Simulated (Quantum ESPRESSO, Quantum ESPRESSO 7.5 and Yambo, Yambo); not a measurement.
**Excitons of BP (honeycomb monolayer): kernels and approximations**

Wanted: excitons and ε₂ of BP (honeycomb monolayer), with cost.

Main program and level: Quantum ESPRESSO 7.5 and Yambo 5.3.0; PBE and many-body steps on it, plane waves.

Report form: the programs' logs are mostly left out.

## 1. Starting point

The cell holds 2 atoms: 1 B and 1 P. Its edges and angles: a = 3.213 Å, b = 3.213 Å, c = 14.000 Å, α = 90.0°, β = 90.0°, γ = 120.0°. Vacuum lies along c.

The structure was relaxed with PBE. The runs that relaxed it are not among those shown.

## 2. Empty states on the mesh, 9×9×1 mesh, 62 bands

This step: Quantum ESPRESSO 7.5; DFT, PBE, plane waves, norm-conserving pseudopotentials.

The sums over transitions need many empty states on a uniform mesh; this step solves for them.

File pw.in:

```
&control
  calculation = 'nscf'
  prefix = 'x'
  outdir = 'o'
  pseudo_dir = 'pseudo'
/
&system
  ibrav = 0
  nat = 2
  ntyp = 2
  ecutwfc = 68.0
  nbnd = 62
  force_symmorphic = .true.
/
&electrons
  conv_thr = 1e-9
  electron_maxstep = 80
  diago_full_acc = .true.
  diago_thr_init = 5e-6
/
ATOMIC_SPECIES
  B 10.81 B.upf
  P 30.974 P.upf
CELL_PARAMETERS angstrom
  3.2129855102 -0.0000000000 0.0000000000
  -1.6064927551 2.7825270738 0.0000000000
  0.0000000000 0.0000000000 14.0000000000
ATOMIC_POSITIONS crystal
  B 0.3333333333 0.6666666667 0.5000000000
  P 0.6666666667 0.3333333333 0.5000000000
K_POINTS automatic
  9 9 1 0 0 0
```

On the command line:

```sh
$ OMP_NUM_THREADS=1 mpirun -n 4 pw.x -nk 4 -in pw.in > pw.out
```

Elapsed: 11 s, on 4 MPI ranks of Arm Neoverse V1, shared host; peak memory 0.41 GiB.

This step gave:

| Property | Result |
| --- | --- |
| gap | 0.8986 eV |
| k of the valence top | 0.3333, 0.3333, 0 |
| k of the conduction bottom | 0.3333, 0.3333, 0 |
| least direct gap | 0.8986 eV |
| k points computed | 12 |
| lowest point of the top converged band, above the valence top | 32.21 eV |

On this mesh the gap is 0.899 eV.

The density comes from a self-consistent run that is not shown.

## 3. Conversion and set-up

This step: Yambo 5.3.0; conversion and set-up on PBE, plane waves, norm-conserving pseudopotentials.

The states are converted to the many-body program's format and the q mesh is built.

On the command line:

```sh
$ (cd o/x.save; p2y > p2y.log; mv SAVE ../..); yambo > setup.log
```

## 4. Screening and self-energy, 9×9×1 mesh, 62 bands, screening to 129.3 eV

G0W0 replaces the xc potential by the self-energy, built once from these orbitals. Only a window of levels is corrected, while the sums run over the empty bands that the input names.

This step: G0W0 on PBE, plane waves, norm-conserving pseudopotentials.

File gw1.in:

```
HF_and_locXC
gw0
dyson
ppa
em1d
rim_cut
rim_w
RandQpts= 3000000
RandGvec= 100 RL
CUTGeo= "slab z"
RandGvecW= 9 RL
EXXRLvcs= 68 Ry
VXCRLvcs= 272 Ry
Chimod= "HARTREE"
% BndsRnXp
 1 | 62 |
%
NGsBlkXp= 9.5 Ry
% LongDrXp
 1 | 1 | 0 |
%
% GbndRnge
 1 | 62 |
%
DysSolver= "n"
ExtendOut
PPAPntXp= 27.21138 eV
% QPkrange
 1 | 12 | 3 | 7 |
%
```

On the command line:

```sh
$ OMP_NUM_THREADS=1 mpirun -n 4 yambo -F gw1.in -J gw1 -C gw1 > gw1.log
```

This step gave:

```yaml
g0w0_gap_on_the_mesh: 1.934 eV
starting_gap_on_the_mesh: 0.8986 eV
k_of_the_valence_top: 0.3333, 0.3333, 0
k_of_the_conduction_bottom: 0.3333, 0.3333, 0
least_direct_g0w0_gap_on_the_computed_points: 1.934 eV
```

The gap on the mesh goes from 0.90 eV to 1.93 eV, a correction of +1.04 eV.

The gap opens by 1.036 eV; the next steps shift the empty bands rigidly by 1.036 eV.

## 5. Excitons

Optical absorption needs the electron-hole interaction, solved here in a basis of vertical transitions on the mesh.

This step: Bethe-Salpeter equation on PBE with a scissors shift, plane waves, norm-conserving pseudopotentials.

File bse2.in:

```
optics
bss
bse
em1s
dipoles
rim_cut
rim_w
RandQpts= 3000000
RandGvec= 100 RL
CUTGeo= "slab z"
RandGvecW= 9 RL
Chimod= "HARTREE"
BSKmod= "SEX"
BSEmod= "resonant"
BSSmod= "d"
BSENGexx= 30 Ry
BSENGBlk= 6 Ry
% BSEQptR
 1 | 1 |
%
% BSEBands
 2 | 7 |
%
% BEnRange
 0 | 7 | eV
%
% BDmRange
 0.1 | 0.1 | eV
%
BEnSteps= 141
% BLongDir
 1 | 0 | 0 |
%
% BndsRnXs
 1 | 31 |
%
NGsBlkXs= 6 Ry
% LongDrXs
 1 | 1 | 0 |
%
% KfnQP_E
 1.036 | 1.0 | 1.0 |
%
WRbsWF
```

On the command line:

```sh
$ OMP_NUM_THREADS=1 mpirun -n 4 yambo -F bse2.in -J bse2 -C bse2 > bse2.log
```

This step gave:

```yaml
transitions_in_the_window: 729
direct_gap_of_the_transition_levels: 1.935 eV
lowest_state: 1.123 eV
first_strong_exciton_over_a_fiftieth_of_the_strongest_listed: 1.123 eV
binding_of_the_lowest_state_below_the_direct_gap: 0.8119 eV
```

The lowest state lies at 1.123 eV, 0.812 eV under the direct gap.

Lines within 3 meV are set at the lowest of them, and the highest group, which the list may cut short, is left out. Exciton lines, with heights relative to the strongest:

| position (eV) | lines merged | strength, relative |
| --- | --- | --- |
| 1.123 | 2 | 100 |
| 2.388 | 2 | 78 |
| 2.432 | 1 | 0.0 |
| 2.507 | 2 | 12 |
| 2.547 | 2 | 0.0 |
| 2.601 | 3 | 1.5 |
| 2.615 | 2 | 0.0 |
| 2.638 | 2 | 0.9 |
| 2.646 | 1 | 0.0 |
| 2.653 | 2 | 0.0 |
| 2.666 | 1 | 0.0 |
| 3.306 | 2 | 9.3 |
| 3.363 | 1 | 0.0 |

The Im polarisability of the sheet has structure finer than the step of the table below, so its rows give means over 0.2 eV, whole bins alone (the curve runs from 0 to 7 eV). Peaks (eV: height): BSE 1.10: 38.8, 2.40: 33.9, 6.35: 32.3; no electron-hole interaction 1.95: 34.6, 3.35: 34.3, 4.15: 8.28.

Sheet polarisability (bohr); field along x; broadening 0.1 eV; transition window only. Limits: finite bands, cutoff and mesh; exciton not shown settled in the k mesh. Table of Im polarisability of the sheet by photon energy; means over each step:

```
photon energy (eV)    BSE  no electron-hole interaction
               0.2  0.572                         0.169
               0.4  0.890                         0.208
               0.6   1.62                         0.263
               0.8   4.05                         0.348
               1.0   19.1                         0.489
               1.2   26.0                         0.754
               1.4   5.63                          1.35
               1.6   2.40                          3.28
               1.8   1.95                          15.0
               2.0   2.89                          23.9
               2.2   9.25                          5.26
               2.4   27.4                          2.07
               2.6   10.6                          1.47
               2.8   3.04                          1.67
               3.0   1.68                          3.08
               3.2   2.75                          11.8
               3.4   2.70                          27.3
               3.6  0.854                          7.19
               3.8  0.522                          2.78
               4.0  0.455                          4.08
               4.2  0.645                          5.93
               4.4   1.49                          1.62
               4.6  0.703                         0.791
               4.8  0.432                         0.637
               5.0  0.481                         0.942
               5.2  0.494                          2.77
               5.4  0.625                          1.36
               5.6  0.993                         0.606
               5.8   1.77                         0.744
               6.0   4.83                         0.470
               6.2   18.0                         0.402
               6.4   24.2                         0.475
               6.6   7.04                         0.650
               6.8   2.59                          1.21
```

## 6. Levels from G0W0

This step: Bethe-Salpeter equation on PBE with G0W0 levels, plane waves, norm-conserving pseudopotentials.

bse3.in, as its differences from bse2.in of step 5:

```diff
@@ -21,6 +21,6 @@
 % BSEBands
- 2 | 7 |
+ 3 | 7 |
 %
 % BEnRange
- 0 | 7 | eV
+ 0 | 5 | eV
 %
@@ -29,3 +29,3 @@
 %
-BEnSteps= 141
+BEnSteps= 101
 % BLongDir
@@ -40,5 +40,3 @@
 %
-% KfnQP_E
- 1.036 | 1.0 | 1.0 |
-%
+KfnQPdb= "E < ./gw1/ndb.QP"
 WRbsWF
```

On the command line:

```sh
$ OMP_NUM_THREADS=1 mpirun -n 4 yambo -F bse3.in -J bse3,bse2_W -C bse3 > bse3.log
```

This step gave:

```
transitions in the window                                      : 486
direct gap of the transition levels                            : 1.934 eV
lowest state                                                   : 1.123 eV
first strong exciton (over a fiftieth of the strongest listed) : 1.123 eV
binding of the lowest state below the direct gap               : 0.8117 eV
```

The lowest state lies at 1.123 eV, 0.812 eV under the direct gap.

Sheet polarisability (bohr); field along x; broadening 0.1 eV; transition window only. Limits: finite bands, cutoff and mesh; exciton not shown settled in the k mesh. Table of Im polarisability of the sheet by photon energy; read off at these points:

```csv
photon energy (eV),BSE,no electron-hole interaction
0.00,0.397,0.139
0.15,0.512,0.159
0.25,0.620,0.175
0.40,0.869,0.205
0.55,1.32,0.244
0.70,2.29,0.297
0.80,3.71,0.344
0.95,10.3,0.440
1.10,38.7,0.589
1.20,25.6,0.738
1.35,6.92,1.11
1.50,3.13,1.90
1.60,2.29,3.03
1.75,1.87,8.14
1.90,2.06,31.6
2.05,3.16,15.3
2.15,5.24,6.52
2.30,17.6,2.81
2.40,33.5,1.98
2.45,27.9,1.74
2.55,14.6,1.48
2.70,5.22,1.43
2.85,2.36,1.76
2.95,1.71,2.32
3.10,1.45,4.63
3.25,2.42,14.8
3.40,4.01,33.4
3.50,1.83,15.1
3.65,0.810,4.74
3.80,0.535,2.52
3.90,0.454,2.18
4.05,0.401,3.27
4.20,0.418,8.26
4.30,0.502,4.32
4.45,1.08,1.49
4.60,1.57,0.836
4.75,0.588,0.612
4.85,0.431,0.554
5.00,0.385,0.574
```

## 7. Triplet (no exchange term)

This step: Bethe-Salpeter equation on PBE with a scissors shift, plane waves, norm-conserving pseudopotentials.

bse4.in, as its differences from bse3.in of step 6:

```diff
@@ -15,3 +15,3 @@
 BSSmod= "d"
-BSENGexx= 30 Ry
+BSENGexx= 1 RL
 BSENGBlk= 6 Ry
@@ -40,3 +40,5 @@
 %
-KfnQPdb= "E < ./gw1/ndb.QP"
+% KfnQP_E
+ 1.036 | 1.0 | 1.0 |
+%
 WRbsWF
```

On the command line:

```sh
$ OMP_NUM_THREADS=1 mpirun -n 4 yambo -F bse4.in -J bse4,bse2_W -C bse4 > bse4.log
```

The lowest triplet lies at 1.104 eV; without spin-orbit coupling triplets are dark, so no spectrum is read.

## 8. Beyond Tamm-Dancoff

bse5.in, as its differences from bse4.in of step 7:

```diff
@@ -13,5 +13,5 @@
 BSKmod= "SEX"
-BSEmod= "resonant"
+BSEmod= "coupling"
 BSSmod= "d"
-BSENGexx= 1 RL
+BSENGexx= 30 Ry
 BSENGBlk= 6 Ry
```

On the command line:

```sh
$ OMP_NUM_THREADS=1 mpirun -n 4 yambo -F bse5.in -J bse5,bse2_W -C bse5 > bse5.log
```

This step gave:

```
transitions in the window                                      : 486
direct gap of the transition levels                            : 1.935 eV
lowest state                                                   : 1.122 eV
first strong exciton (over a fiftieth of the strongest listed) : 1.122 eV
binding of the lowest state below the direct gap               : 0.8129 eV
```

The lowest state lies at 1.122 eV, 0.813 eV under the direct gap.

Sheet polarisability (bohr); field along x; broadening 0.1 eV; transition window only. Limits: finite bands, cutoff and mesh; exciton not shown settled in the k mesh. Im polarisability of the sheet against photon energy; read off at these points:

| photon energy (eV) | BSE | no electron-hole interaction |
| --- | --- | --- |
| 0.00 | 0 | 0 |
| 0.15 | 0.187 | 0.0365 |
| 0.25 | 0.331 | 0.0620 |
| 0.40 | 0.619 | 0.104 |
| 0.55 | 1.09 | 0.153 |
| 0.70 | 2.07 | 0.215 |
| 0.80 | 3.47 | 0.266 |
| 0.95 | 9.99 | 0.369 |
| 1.10 | 37.6 | 0.523 |
| 1.20 | 24.5 | 0.677 |
| 1.35 | 6.57 | 1.05 |
| 1.50 | 2.94 | 1.84 |
| 1.60 | 2.14 | 2.97 |
| 1.75 | 1.75 | 8.09 |
| 1.90 | 1.97 | 31.5 |
| 2.05 | 3.12 | 15.3 |
| 2.15 | 5.30 | 6.49 |
| 2.30 | 18.4 | 2.77 |
| 2.40 | 32.1 | 1.95 |
| 2.45 | 25.5 | 1.72 |
| 2.55 | 13.2 | 1.46 |
| 2.70 | 4.65 | 1.41 |
| 2.85 | 2.17 | 1.76 |
| 2.95 | 1.62 | 2.35 |
| 3.10 | 1.55 | 4.77 |
| 3.25 | 3.33 | 15.5 |
| 3.40 | 2.37 | 32.9 |
| 3.50 | 1.16 | 14.1 |
| 3.65 | 0.626 | 4.58 |
| 3.80 | 0.455 | 2.60 |
| 3.90 | 0.407 | 2.49 |
| 4.05 | 0.399 | 5.02 |
| 4.20 | 0.526 | 6.31 |
| 4.30 | 0.889 | 2.71 |
| 4.45 | 1.48 | 1.17 |
| 4.60 | 0.566 | 0.750 |
| 4.75 | 0.383 | 0.613 |
| 4.85 | 0.365 | 0.613 |
| 5.00 | 0.434 | 0.843 |

## 9. Finite momentum (q 2)

bse6.in, as its differences from bse5.in of step 8:

```diff
@@ -13,3 +13,3 @@
 BSKmod= "SEX"
-BSEmod= "coupling"
+BSEmod= "resonant"
 BSSmod= "d"
@@ -18,3 +18,3 @@
 % BSEQptR
- 1 | 1 |
+ 2 | 2 |
 %
```

On the command line:

```sh
$ OMP_NUM_THREADS=1 mpirun -n 4 yambo -F bse6.in -J bse6,bse2_W -C bse6 > bse6.log
```

Numbers from this step:

| Property | Result |
| --- | --- |
| transitions in the window | 486 |
| lowest state | 1.768 eV |
| first strong exciton (over a fiftieth of the strongest listed) | 1.889 eV |

The lowest state lies at 1.768 eV.

The Im polarisability of the sheet has structure finer than the step of the table below, so its rows give means over 0.2 eV, whole bins alone (the curve runs from 0 to 5 eV). Peaks (eV: height): BSE 4.30: 5.28; no electron-hole interaction 2.80: 1.15, 3.85: 1.38.

Sheet polarisability (bohr); longitudinal response along q; broadening 0.1 eV; transition window only; momentum transfer q number 2. Limits: finite bands, cutoff and mesh; exciton not shown settled in the k mesh. Table of Im polarisability of the sheet by photon energy; means over each step:

| photon energy (eV) | BSE | no electron-hole interaction |
| --- | --- | --- |
| 0.2 | 0.0149 | 0.0174 |
| 0.4 | 0.0163 | 0.0187 |
| 0.6 | 0.0182 | 0.0203 |
| 0.8 | 0.0206 | 0.0222 |
| 1.0 | 0.0239 | 0.0245 |
| 1.2 | 0.0289 | 0.0273 |
| 1.4 | 0.0378 | 0.0309 |
| 1.6 | 0.0585 | 0.0356 |
| 1.8 | 0.142 | 0.0423 |
| 2.0 | 0.448 | 0.0526 |
| 2.2 | 0.254 | 0.0714 |
| 2.4 | 0.153 | 0.117 |
| 2.6 | 0.227 | 0.310 |
| 2.8 | 0.409 | 0.926 |
| 3.0 | 0.453 | 0.413 |
| 3.2 | 0.431 | 0.303 |
| 3.4 | 0.364 | 0.559 |
| 3.6 | 0.666 | 1.10 |
| 3.8 | 0.629 | 1.17 |
| 4.0 | 1.36 | 0.835 |
| 4.2 | 3.58 | 0.751 |
| 4.4 | 3.54 | 0.937 |
| 4.6 | 1.70 | 1.12 |
| 4.8 | 0.593 | 2.12 |

## 10. Finite momentum (q 3)

bse7.in, as its differences from bse6.in of step 9:

```diff
@@ -18,3 +18,3 @@
 % BSEQptR
- 2 | 2 |
+ 3 | 3 |
 %
```

On the command line:

```sh
$ OMP_NUM_THREADS=1 mpirun -n 4 yambo -F bse7.in -J bse7,bse2_W -C bse7 > bse7.log
```

Numbers from this step:

| Quantity | Value |
| --- | --- |
| transitions in the window | 486 |
| lowest state | 2.371 eV |
| first strong exciton (over a fiftieth of the strongest listed) | 2.481 eV |

The lowest state lies at 2.371 eV.

The Im polarisability of the sheet has structure finer than the step of the table below, so its rows give means over 0.2 eV, whole bins alone (the curve runs from 0 to 5 eV). Peaks (eV: height): BSE 4.85: 2.09; no electron-hole interaction 3.75: 1.40, 4.55: 1.09, 4.85: 1.63.

Sheet polarisability (bohr); longitudinal response along q; broadening 0.1 eV; transition window only; momentum transfer q number 3. Limits: finite bands, cutoff and mesh; exciton not shown settled in the k mesh. The Im polarisability of the sheet by photon energy; means over each step:

| photon energy (eV) | BSE | no electron-hole interaction |
| --- | --- | --- |
| 0.2 | 0.00730 | 0.0112 |
| 0.4 | 0.00783 | 0.0120 |
| 0.6 | 0.00845 | 0.0129 |
| 0.8 | 0.00919 | 0.0140 |
| 1.0 | 0.0101 | 0.0151 |
| 1.2 | 0.0112 | 0.0165 |
| 1.4 | 0.0126 | 0.0182 |
| 1.6 | 0.0146 | 0.0201 |
| 1.8 | 0.0175 | 0.0225 |
| 2.0 | 0.0223 | 0.0256 |
| 2.2 | 0.0335 | 0.0296 |
| 2.4 | 0.0784 | 0.0352 |
| 2.6 | 0.144 | 0.0435 |
| 2.8 | 0.176 | 0.0576 |
| 3.0 | 0.319 | 0.0896 |
| 3.2 | 0.314 | 0.202 |
| 3.4 | 0.278 | 0.382 |
| 3.6 | 0.195 | 0.637 |
| 3.8 | 0.314 | 1.18 |
| 4.0 | 0.367 | 1.04 |
| 4.2 | 0.291 | 0.666 |
| 4.4 | 0.228 | 0.604 |
| 4.6 | 0.415 | 0.947 |
| 4.8 | 1.49 | 1.29 |

## 11. RPA with local fields (no direct term)

File bse8.in:

```
optics
bss
bse
em1s
dipoles
rim_cut
rim_w
RandQpts= 3000000
RandGvec= 100 RL
CUTGeo= "slab z"
RandGvecW= 9 RL
Chimod= "HARTREE"
BSKmod= "HARTREE"
BSEmod= "resonant"
BSSmod= "h"
BSENGexx= 30 Ry
BSENGBlk= 6 Ry
% BSEQptR
 1 | 1 |
%
% BSEBands
 2 | 7 |
%
% BEnRange
 0 | 7 | eV
%
% BDmRange
 0.1 | 0.1 | eV
%
BEnSteps= 141
% BLongDir
 1 | 0 | 0 |
%
% BndsRnXs
 1 | 31 |
%
NGsBlkXs= 6 Ry
% LongDrXs
 1 | 1 | 0 |
%
% KfnQP_E
 1.036 | 1.0 | 1.0 |
%
BSHayTrs= -0.02
```

On the command line:

```sh
$ OMP_NUM_THREADS=1 mpirun -n 4 yambo -F bse8.in -J bse8,bse2_W -C bse8 > bse8.log
```

Numbers from this step:

* transitions in the window: 729
* direct gap of the transition levels: 1.935 eV

The Im polarisability of the sheet has structure finer than the step of the table below, so its rows give means over 0.25 eV, whole bins alone (the curve runs from 0 to 7 eV). Peaks (eV: height): BSE 1.950: 34.2, 3.400: 34.0, 4.150: 8.72; no electron-hole interaction 1.950: 34.6, 3.350: 34.3, 4.150: 8.28.

Sheet polarisability (bohr); field along x; broadening 0.1 eV; transition window only. Limits: finite bands, cutoff and mesh. Im polarisability of the sheet against photon energy; means over each step:

```csv
photon energy (eV),BSE,no electron-hole interaction
0.25,0.170,0.178
0.50,0.223,0.233
0.75,0.309,0.325
1.00,0.467,0.493
1.25,0.817,0.869
1.50,1.91,2.07
1.75,9.47,10.7
2.00,22.5,22.5
2.25,4.25,4.12
2.50,1.63,1.67
2.75,1.47,1.57
3.00,2.79,3.23
3.25,14.7,18.1
3.50,19.4,17.0
3.75,3.73,3.34
4.00,4.29,4.29
4.25,5.04,4.61
4.50,1.15,1.08
4.75,0.662,0.655
5.00,0.940,1.01
5.25,2.66,2.61
5.50,0.915,0.818
5.75,0.726,0.701
6.00,0.506,0.486
6.25,0.362,0.414
6.50,0.435,0.549
6.75,0.766,1.02
```

## 12. Window without empty bands

File bse9.in:

```
optics
bss
bse
em1s
dipoles
rim_cut
rim_w
RandQpts= 3000000
RandGvec= 100 RL
CUTGeo= "slab z"
RandGvecW= 9 RL
Chimod= "HARTREE"
BSKmod= "SEX"
BSEmod= "resonant"
BSSmod= "d"
BSENGexx= 30 Ry
BSENGBlk= 6 Ry
% BSEQptR
 1 | 1 |
%
% BSEBands
 3 | 4 |
%
% BEnRange
 0 | 5 | eV
%
% BDmRange
 0.1 | 0.1 | eV
%
BEnSteps= 101
% BLongDir
 1 | 0 | 0 |
%
% BndsRnXs
 1 | 31 |
%
NGsBlkXs= 6 Ry
% LongDrXs
 1 | 1 | 0 |
%
% KfnQP_E
 1.036 | 1.0 | 1.0 |
%
WRbsWF
```

On the command line:

```sh
$ OMP_NUM_THREADS=1 mpirun -n 4 yambo -F bse9.in -J bse9,bse2_W -C bse9 > bse9.log
```

The run stopped with an error.

The program's words: [ERROR] STOP signal received while in[09.01.01] Transition pre-analysis @q1 [ERROR] The whole BSE has zero dimension !

The fault put into this input: window without empty bands.

## 13. Empty states on the mesh, 12×12×1 mesh, 18 bands

This step: Quantum ESPRESSO 7.5; DFT, PBE, plane waves, norm-conserving pseudopotentials.

pw.in, as its differences from that of step 2:

```diff
@@ -11,3 +11,3 @@
   ecutwfc = 68.0
-  nbnd = 62
+  nbnd = 18
   force_symmorphic = .true.
@@ -31,2 +31,2 @@
 K_POINTS automatic
-  9 9 1 0 0 0
+  12 12 1 0 0 0
```

On the command line:

```sh
$ OMP_NUM_THREADS=1 mpirun -n 4 pw.x -nk 4 -in pw.in > pw.out
```

Run time: 6 s. Hardware: 4 MPI ranks; peak memory 0.29 GiB; 23 s of CPU time.

Numbers from this step:

```yaml
gap: 0.8986 eV
k_of_the_valence_top: 0.3333, 0.3333, 0
k_of_the_conduction_bottom: 0.3333, 0.3333, 0
least_direct_gap: 0.8986 eV
k_points_computed: 19
lowest_point_of_the_top_converged_band_above_the_valence_top: 12.38 eV
```

On this mesh the gap is 0.899 eV.

## 14. Conversion and set-up

This step: Yambo 5.3.0; conversion and set-up on PBE, plane waves, norm-conserving pseudopotentials.

On the command line:

```sh
$ (cd o/x.save; p2y > p2y.log; mv SAVE ../..); yambo > setup.log
```

(Continued in part 2 of 2.)

[Paths, hosts, dates, memory and timing lines, banners, echoed tables and standing remarks are left out of the program output.]

[Logs are printed without paths, hosts, clocks, repeated set-up lines and the standing remarks that a program may print on its own settings, such as how far it seeks lower states.]

[Runs of the session that timed out or met a known fault of the program may be left out.]

[Hosts, paths, dates, database ids (printed as entryN), source tags and the programs' standing remarks are cut or masked in the printed files.]
